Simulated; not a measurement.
# Hf2C(OH)2 MXene monolayer in a perpendicular field, part 2 of 2

What dipole does a perpendicular field induce in the Hf2C(OH)2 MXene monolayer? A positive field points along +c.

Plane-wave DFT, PBE-D3(BJ), built-in PAW (set soft_1); PAW set soft_1.

So far. Step 2 (Relaxation): The lattice constant a goes from 3.289 to 3.266 Å.

**3. Single point, field 0**

A sawtooth potential applies the field, turning back in the middle of the vacuum. With the dipole correction the typed value is the field outside the slab. The induced dipole is small, so the SCF threshold is tight.

The cell differs from the one that the last finished run ended in (c 44.813 → 25.080 Å).

Contents of input.yaml:

```yaml
crystal:
  lattice:
    - [3.2657376526, 0.0, 0.0]
    - [-1.6328688263, 2.8282117692, 0.0]
    - [0.0, 0.0, 25.0799590269]
  atoms:
    - { symbol: H, position: [0.3333333333, 0.6666666667, 0.3588522609] }
    - { symbol: O, position: [0.3333333333, 0.6666666667, 0.3977560194] }
    - { symbol: Hf, position: [0.6666666667, 0.3333333333, 0.4515849741] }
    - { symbol: C, position: [0.0, 0.0, 0.5] }
    - { symbol: Hf, position: [0.3333333333, 0.6666666667, 0.5484150259] }
    - { symbol: O, position: [0.6666666667, 0.3333333333, 0.6022439806] }
    - { symbol: H, position: [0.6666666667, 0.3333333333, 0.6411477391] }
kpoints:
  mp_grid: { grid: [18, 18, 1] }
  band_path:
    path: [[0, 0, 0], [0.5, 0, 0], [0.33333333, 0.33333333, 0], [0, 0, 0]]
    npoints: 16
hamiltonian:
  xc: pbe
  dispersion: d3bj
  pseudopotentials: { kind: paw, paw: { folder: soft_1 } }
scf:
  occupations: { method: fermi_dirac, width: 0.02585 }
  convergence: { dr2_threshold: 1.0e-10 }
efield:
  axis: 3
  dipole_correction: true
  ramp_position: 0.97
  ramp_width: 0.06
  amplitude: 0
output:
  dos: { projected: true, e_range: [-6, 5] }
  write_potential: true
  write_density: true
  volumetric_format: npy
  elf: true
```

Command:

```console
> dft run input.yaml --threads 2 --pin off --max-ram 3072MiB --backend cpu --events-out ev --progress --plain --runs-dir out
```

Numbers of over 12 decimals in the logs are rounded to 6 here.

The log of the run:

```text
[...]
Crystal: 7 atoms, lattice volume = 231.643 Å³
Basis set: ecut = 420 eV, 4619 PW (Γ)
Bands: 42, of which v1, the nominal top of the filled ones, is band 35 counted from 1 (34 counted from 0)
Symmetry: 6 space group operations
k-points: 37 of 324 (time reversal used)
[...]
SCF iter   1: F=—  HF=-32875.300607 eV  |F-HF|=—  |Δ(HF+E_count)|=         —  Δρ=8.44e-2  dr2=2.77e1  ethr=3.10e-3  p=0.000 e·Å  D=6.15e-14 V/Å  ΔV_dip=-0.00 eV  dr2_dipole=5.07e-8  V_vac-E_F(+/−)=6.69/6.69 eV  ⟨swp⟩=7.9  Hψ=6688  notcnv=0
efield: sawtooth ramp at fractional position 0.9700 (set: `efield.ramp_position`, or a place that a band, a saddle search or an elastic batch's reference lends), width 0.0600; the density the first Hamiltonian is built on has a dipole p = 0.000 e·Å; the dipole correction subtracts the counter field D = 6.15e-14 V/Å, which shifts the + side's vacuum level by -0.00 eV against the − side's; the planar-averaged density in the ramp window peaks in size at 8.3e-6 e/Å³
[...]
SCF iter   2: F=—  HF=-32916.363800 eV  |F-HF|=—  |Δ(HF+E_count)|=    4.11e1  Δρ=1.92e-1  dr2=1.86e3  ethr=3.10e-3  p=0.000 e·Å  D=7.24e-5 V/Å  ΔV_dip=-0.00 eV  dr2_dipole=7.04e-5  V_vac-E_F(+/−)=-3.93/-3.93 eV  ⟨swp⟩=16.9  Hψ=15639  notcnv=0  defer=72  recentre
[...]
SCF iter  21: F=-32867.826770 eV  HF=-32867.826770 eV  |F-HF|=2.33e-10  |Δ(HF+E_count)|=  8.44e-10  Δρ=8.27e-8  dr2=1.87e-11  ethr=1.00e-12  p=-0.000 e·Å  D=-1.82e-7 V/Å  ΔV_dip=0.00 eV  dr2_dipole=1.05e-16  V_vac-E_F(+/−)=2.35/2.35 eV  ⟨swp⟩=15.6  Hψ=7580  notcnv=0
SCF 1 converged in 21 iterations: F = -32867.826770 eV  dr2 = 1.87e-11
[...]
NSCF: frozen V_eff on 49 k-points
efield: sawtooth ramp at fractional position 0.9700 (kept from the solve that this one continues, or follows in the run), width 0.0600; the density the first Hamiltonian is built on has a dipole p = -0.000 e·Å; the dipole correction subtracts the counter field D = -1.82e-7 V/Å, which shifts the + side's vacuum level by +0.00 eV against the − side's; the planar-averaged density in the ramp window peaks in size at 1.0e-5 e/Å³
WARN: The output density's exchange-correlation potential varies sharply where the density is thin. Do not read a vacuum level from v_tot or v_xc, or from such a field of the output density. On a cell that repeats whose density bears no net charge and no dipole along the vacuum's axis use v_es (v_loc + v_h of the components); under efield.dipole_correction with no amplitude use v_es + v_field, which holds any externa [...]
SCF converged after 21 iterations
Free energy (F): -32867.826770 eV
[...]
Internal energy: -32867.824413 eV  (E = F + TS)
E sigma→0 (E₀):  -32867.825591 eV
Entropy (-TS):   -0.002358 eV (-0.337 meV/atom)
Fermi energy:    3.194356 eV
Dipole field:    D = -0.000000 V/Å  (p = -0.000000 e·Å, saw-weighted, corrected)
Work function:   Φ+ = 2.3461 eV   Φ− = 2.3461 eV
Levels:          The Fermi level and band energies are counted from a zero that moves with the ramp; work functions are not
[...]
--- Band table (eV; the first three rows and the last of 37) ---
  k-point 0: bands = [... 31 lower, -1.9630, 0.2635, 0.2635, 2.9013, 3.0517, 3.5943, 3.5943, 3.6239, ... 3 higher]
  k-point 1: bands = [... 31 lower, -1.8343, 0.1016, 0.2335, 2.9671, 3.0886, 3.4293, 3.6747, 3.6987, ... 3 higher]
  k-point 2: bands = [... 31 lower, -1.6079, -0.2968, 0.1594, 3.0489, 3.1329, 3.2083, 3.9062, 3.9071, ... 3 higher]
  k-point 36: bands = [... 31 lower, -1.3636, -1.3636, -0.4553, 4.1333, 4.4792, 4.4792, 6.5290, 6.5290, ... 3 higher]
```

It took 58 s on 2 threads of Arm Neoverse V1, shared host; peak memory 0.68 GiB.

Numbers from this step:

| Quantity | Value |
| --- | --- |
| energy at zero smearing | -32867.8256 eV |
| work function, upper face | 2.346 eV |
| dipole along the normal | -2.17e-7 e·Å |

Running mean over a fixed 2.6 Å (it still follows the layers) of the planar mean; the ramp of the sawtooth is left out. The electron's electrostatic potential energy less the Fermi level by z:

z (Å), electron's electrostatic potential energy less the Fermi level (eV) and a bar from the least value:
```
      3.5        2.3 ##############################
      4.0        2.3 ##############################
      4.5        2.3 ##############################
      5.0        2.3 ##############################
      5.5        2.3 ##############################
      6.0        2.2 ##############################
      6.5        2.1 #############################
      7.0        1.9 #############################
      7.5        1.5 ############################
      8.0        0.8 ##########################
      8.5       -0.1 ########################
      9.0       -1.7 #####################
      9.5       -3.5 ################
     10.0       -5.9 ###########
     10.5       -7.8 ######
     11.0       -9.2 ###
     11.5       -9.9 #
     12.0      -10.3 
     12.5      -10.4 
     13.0      -10.3 
     13.5       -9.9 #
     14.0       -9.4 ##
     14.5       -8.1 #####
     15.0       -6.2 ##########
     15.5       -3.9 ###############
     16.0       -1.9 ####################
     16.5       -0.3 ########################
     17.0        0.8 ##########################
     17.5        1.4 ############################
     18.0        1.8 #############################
     18.5        2.1 #############################
     19.0        2.2 ##############################
     19.5        2.3 ##############################
     20.0        2.3 ##############################
     20.5        2.3 ##############################
     21.0        2.3 ##############################
     21.5        2.3 ##############################
     22.0        2.3 ##############################
```

The density of states has structure finer than the step of the table below, so its rows give means over 0.2 eV, whole bins alone (the curve runs from -6 to 1.99 eV). Peaks (eV: height): -5.92: 20.1, -4.76: 15.1, -3.82: 6.48, -3.68: 11.4, 0.48: 3.89.

Density of states against energy, zero at the Fermi level; means over each step:

energy (eV), density of states (states/eV a cell) and a bar:
```
     -5.8        5.5 ##########################
     -5.6        0.3 #
     -5.4        0.0 
     -5.2        0.0 
     -5.0        0.2 #
     -4.8        6.4 ##############################
     -4.6        2.7 #############
     -4.4        1.7 ########
     -4.2        2.6 ############
     -4.0        3.2 ###############
     -3.8        4.8 #######################
     -3.6        3.9 ##################
     -3.4        1.9 #########
     -3.2        2.7 #############
     -3.0        0.7 ###
     -2.8        0.0 
     -2.6        0.0 
     -2.4        0.1 
     -2.2        0.5 ##
     -2.0        0.6 ###
     -1.8        0.6 ###
     -1.6        0.7 ###
     -1.4        0.8 ####
     -1.2        0.8 ####
     -1.0        0.9 ####
     -0.8        1.0 #####
     -0.6        1.4 ######
     -0.4        0.8 ####
     -0.2        1.2 #####
      0.0        1.3 ######
      0.2        2.2 ##########
      0.4        2.4 ###########
      0.6        2.4 ###########
      0.8        2.0 #########
      1.0        1.9 #########
      1.2        2.1 ##########
      1.4        1.9 #########
      1.6        1.8 #########
      1.8        2.1 ##########
```

Projected DOS per atom over height of the atomic layer and energy from the Fermi level. Layers: H O Hf C Hf O H from below.

Values in states/eV, 22 rows by 7 columns, each cell a mean:
```
0.16 0.10 0.50 0.06 0.50 0.10 0.16
0.16 0.09 0.47 0.06 0.47 0.09 0.16
0.16 0.10 0.53 0.06 0.53 0.10 0.16
0.16 0.10 0.61 0.05 0.61 0.10 0.16
0.17 0.10 0.73 0.06 0.73 0.10 0.17
0.17 0.07 0.28 0.04 0.28 0.07 0.17
0.04 0.04 0.34 0.07 0.34 0.04 0.04
0.02 0.04 0.47 0.10 0.47 0.04 0.02
0.01 0.03 0.35 0.07 0.35 0.03 0.01
0.01 0.02 0.31 0.06 0.31 0.02 0.01
0.00 0.02 0.27 0.04 0.27 0.02 0.00
0.00 0.01 0.20 0.02 0.20 0.01 0.00
0.00 0.00 0.01 0.00 0.01 0.00 0.00
0.00 0.04 0.06 0.20 0.06 0.04 0.00
0.00 0.12 0.44 1.20 0.44 0.12 0.00
0.00 0.09 0.81 2.21 0.81 0.09 0.00
0.01 0.12 0.62 1.47 0.62 0.12 0.01
0.01 0.12 0.41 0.90 0.41 0.12 0.01
0.01 0.52 0.70 1.98 0.70 0.52 0.01
0.00 0.02 0.03 0.06 0.03 0.02 0.00
0.00 0.00 0.00 0.00 0.00 0.00 0.00
0.00 3.06 0.46 0.18 0.46 3.06 0.00
```
Columns: height of the atomic layer (Å) from 9 to 16.1 (not evenly spaced); rows upwards: energy from the Fermi level (eV) from -5.96 to 1.96.

The electronic bands at the labelled points (eV, zero at the Fermi level):

```csv
point,band 32,band 33,band 34,band 35,band 36,band 37,band 38,band 39
Γ,-5.16,-2.93,-2.93,-0.29,-0.14,0.40,0.40,0.43
halfway,-4.53,-4.24,-3.19,-1.30,0.67,0.75,1.58,1.81
M,-4.85,-3.69,-3.12,-2.37,2.41,2.99,3.28,3.80
halfway,-4.74,-4.06,-3.67,-1.03,2.16,2.67,2.81,3.50
K,-4.56,-4.56,-3.65,0.94,1.28,1.28,3.33,3.33
halfway,-4.60,-4.10,-3.68,-0.56,0.12,1.11,1.23,2.53
Γ,-5.16,-2.93,-2.93,-0.29,-0.14,0.40,0.40,0.43
```

Valence density in the ca plane at fractional y = 0.333, with atoms of Hf and O and H within 0.2 Å of it. It is the smooth field of the valence electrons, not physical close to the nuclei.

Ten steps, logarithmic in the rise over the least value, from '0' (0 e/Å³) to '9' (45 e/Å³), each cell a mean:
```
00000000000000000000001333111100112210000000
00000000000000000000013786310000135432000000
00000000000000000000014898410000146543100000
00000000000000000000013676310000134431000000
00000000000000000000001232111110112110000000
00000000000000000000110011111111100000000000
00000000000000000000110001111122100000000000
00000000000000000000010011111111100000000000
```
Columns run along c (16.0 Å, from fractional 0.11 to 0.74 of the cell), rows up along a (3.3 Å). Atoms in or near the plane, at fractional coordinates: Hf at (0.45, 0.67), O at (0.60, 0.67), H at (0.64, 0.67).

Electrostatic potential energy in the ca plane at fractional y = 0.333, with atoms of Hf and O and H within 0.2 Å of it. With pseudopotentials it is smooth inside the atoms' cores, unlike the true potential.

Ten even steps from '0' (-32 eV) to '9' (6 eV), each cell a mean:
```
99999999999999999999999986312578887887789999
99999999999999999999999873010168998850024589
99999999999999999999999862032058999830000279
99999999999999999999999973010268998861145689
99999999999999999999999986423688877788899999
99999999999999999999999998877888765678999999
99999999999999999999999999889988754578999999
99999999999999999999999998777888765678999999
```
Columns run along c (16.0 Å, from fractional 0.06 to 0.70 of the cell; values clipped at the 3rd and 97th percentile), rows up along a (3.3 Å). Atoms in or near the plane, at fractional coordinates: Hf at (0.45, 0.67), O at (0.60, 0.67), H at (0.64, 0.67).

ELF in the ca plane at fractional y = 0.333, with atoms of Hf and O and H within 0.2 Å of it. It is the smooth field of the valence electrons, not physical close to the nuclei.

Ten even steps from '0' (0.00) to '9' (0.97), each cell a mean:
```
00000011234321000001212454234210157754310012
00000011234321000000016887413321487788841012
00000011234321000000027888612321575589961001
00000011234321000000015787413311387778741012
00000011234321000012211443234211147653210012
00000011234321000124541112564222112210000013
00000011234320001234662124675223200000000023
00000011234321000124541112464222112310000013
```
Columns run along c (16.0 Å, from fractional 0.11 to 0.74 of the cell), rows up along a (3.3 Å). Atoms in or near the plane, at fractional coordinates: Hf at (0.45, 0.67), O at (0.60, 0.67), H at (0.64, 0.67).

The work function of the upper face is 2.35 eV.

**4. Single point, field 0.1 V/Å**

Edit input.yaml of step 3 so:

```diff
@@ -28,7 +28,6 @@
   dipole_correction: true
-  ramp_position: 0.97
-  ramp_width: 0.06
-  amplitude: 0
+  ramp_position: 0.9207
+  ramp_width: 0.1587
+  amplitude: 0.1
 output:
-  dos: { projected: true, e_range: [-6, 5] }
   write_potential: true
@@ -36,2 +35 @@
   volumetric_format: npy
-  elf: true
```

The log of the run:

```text
[...]
Crystal: 7 atoms, lattice volume = 231.643 Å³
Basis set: ecut = 420 eV, 4619 PW (Γ)
Bands: 42, of which v1, the nominal top of the filled ones, is band 35 counted from 1 (34 counted from 0)
Symmetry: 6 space group operations
k-points: 37 of 324 (time reversal used)
[...]
k-point 0: bands = [... 31 lower, -1.9673, 0.2591, 0.2591, 2.8951, 3.0501, 3.5901, 3.5901, 3.6195, ... 3 higher]
  k-point 1: bands = [... 31 lower, -1.8387, 0.0973, 0.2291, 2.9604, 3.0875, 3.4250, 3.6704, 3.6943, ... 3 higher]
  k-point 2: bands = [... 31 lower, -1.6123, -0.3011, 0.1551, 3.0445, 3.1251, 3.2083, 3.9020, 3.9026, ... 3 higher]
  k-point 36: bands = [... 31 lower, -1.3697, -1.3661, -0.4596, 4.1289, 4.4735, 4.4764, 6.5240, 6.5252, ... 3 higher]
[key lines of the parts left out:]
SCF converged after 30 iterations
Free energy (F): -32867.830063 eV
Fermi energy:    3.191886 eV
Dipole field:    D = 0.051452 V/Å  (p = 0.065866 e·Å, saw-weighted, corrected)
```

Wall time 68 s (2 threads); peak memory 0.66 GiB; 2.3 min of CPU time.

The dipole is 0.0659 e·Å.

**5. Atoms held, field -0.1 V/Å**

Edit input.yaml of step 4 so:

```diff
@@ -30,3 +30,3 @@
   ramp_width: 0.1587
-  amplitude: 0.1
+  amplitude: -0.1
 output:
```

The log of the run:

```text
[...]
Crystal: 7 atoms, lattice volume = 231.643 Å³
Basis set: ecut = 420 eV, 4619 PW (Γ)
Bands: 42, of which v1, the nominal top of the filled ones, is band 35 counted from 1 (34 counted from 0)
Symmetry: 6 space group operations
k-points: 37 of 324 (time reversal used)
[...]
k-point 0: bands = [... 31 lower, -1.9672, 0.2593, 0.2593, 2.8952, 3.0502, 3.5902, 3.5902, 3.6196, ... 3 higher]
  k-point 1: bands = [... 31 lower, -1.8386, 0.0974, 0.2293, 2.9605, 3.0876, 3.4252, 3.6705, 3.6944, ... 3 higher]
  k-point 2: bands = [... 31 lower, -1.6122, -0.3010, 0.1552, 3.0446, 3.1253, 3.2084, 3.9021, 3.9027, ... 3 higher]
  k-point 36: bands = [... 31 lower, -1.3696, -1.3660, -0.4594, 4.1290, 4.4736, 4.4765, 6.5242, 6.5253, ... 3 higher]
[key lines of the parts left out:]
SCF converged after 33 iterations
Free energy (F): -32867.830063 eV
Fermi energy:    3.192001 eV
Dipole field:    D = -0.051455 V/Å  (p = -0.065869 e·Å, saw-weighted, corrected)
```

It took 71 s on 2 threads; peak memory 0.66 GiB.

The dipole is -0.0659 e·Å.

**6. Response, atoms held**

This step: plane-wave DFT, PBE-D3(BJ), built-in PAW (set soft_1); response to a field along the normal, atoms held; PAW set soft_1.

The dipoles give the slope, and the difference of two potentials shows where the field is screened.

This step gave:

```
equivalent conductor thickness p/(ε₀AE) : 12.90 Å
distance between the outer atoms        : 7.080 Å
```

Dipole of the cell against applied field:

```csv
applied field (V/Å),dipole of the cell (e·Å)
-0.1000,-0.0659
0.0000,-2.2e-7
0.1000,0.0659
```

Local field over the applied field, running mean. From the potentials at -0.1 and 0.1 V/Å; running mean over 2.5 Å. The local field over applied field by z:

z (Å), local field over applied field and a bar from the least value:
```
        5      0.876 ############################
        6      0.689 #######################
        7      0.373 ##############
        8      0.041 #####
        9     -0.123 
       10     -0.122 
       11     -0.065 ##
       12     -0.024 ###
       13     -0.021 ###
       14     -0.060 ##
       15     -0.117 
       16     -0.128 
       17      0.020 ####
       18      0.344 #############
       19      0.667 ######################
       20      0.866 ############################
       21      0.953 ##############################
```

The induced electron density oscillates, so the rows of the table below give means over windows of 1 Å about each position, cut where the curve ends. Its maxima inside the range that stand out by 2 % of the span (Å: e/Å³ per V/Å): 7.4: 0.00239, 9.6: 9.8e-5, 10.4: 3.2e-4, 13.8: 8.4e-4, 15.0: 9.0e-4, 15.9: 7.5e-4. Its minima: 9.2: -7.5e-4, 10.0: -9.0e-4, 11.3: -8.4e-4, 14.6: -3.2e-4, 15.5: -9.8e-5, 17.7: -0.00239.

Electrons, planar mean, per unit field. Induced electron density against z; means over each step:

z (Å), induced electron density (e/Å³ per V/Å) and a bar from the least value:
```
        5    0.00059 ###################
        6    0.00140 ########################
        7    0.00224 ##############################
        8    0.00194 ############################
        9   -0.00021 ##############
       10   -0.00024 ##############
       11   -0.00035 #############
       12   -0.00017 ##############
       13    0.00013 ################
       14    0.00041 ##################
       15    0.00020 ################
       16    0.00028 #################
       17   -0.00181 ###
       18   -0.00227 
       19   -0.00148 #####
       20   -0.00064 ###########
       21   -0.00029 #############
```

By hand: between -0.1 and 0.1 V/Å the dipole changes by 0.1317 e·Å, a slope of 0.6587 e·Å²/V. A perfect conductor of thickness t has p = ε₀AEt, so t = 180.95 × 0.6587 / 9.236 = 12.90 Å (e/ε₀ = 180.95 V·Å, A in Å²).

The induced dipole is that of a conductor 12.90 Å thick.

**7. Summary of results**

| Item | Value |
| --- | --- |
| gap without field | none |
| work function, upper face | 2.35 eV |
| equivalent conductor thickness, atoms held | 12.9 Å |

The induced dipole equals that of a perfect conductor 12.90 Å thick, while the outer atoms lie 7.08 Å apart. There is no gap over 0.03 eV, with or without the field. The main runs have no spin polarisation; a magnetic state could lie lower and would change these results. Spin-orbit coupling is left out, which matters for the bands of elements this heavy. In 3 runs of the series (0.1 V/Å, -0.1 V/Å and response) the program warns that electrons reach the sawtooth's ramp, which makes dipole and work function less sure. The MXene's terminations sit over the metal atoms of its far layer; the site over carbon or nitrogen, which some compounds prefer, was not run.

[Logs are printed without paths, hosts, clocks, repeated set-up lines and the standing remarks that a program may print on its own settings, such as how far it seeks lower states.]

[Hosts, paths, dates, database ids (printed as entryN), source tags and the programs' standing remarks are cut or masked in the printed files.]

[Maps of the electrostatic potential energy from the program leave out the sawtooth potential of an applied field or a dipole correction, so their vacuum need not be flat; planar profiles and work functions include it.]

[The density of states shown here was stored with 400 of the rows of the run's finer table, so its peaks can read low, often by over a quarter, or be missed, and its means over a window can be off by a tenth or more.]
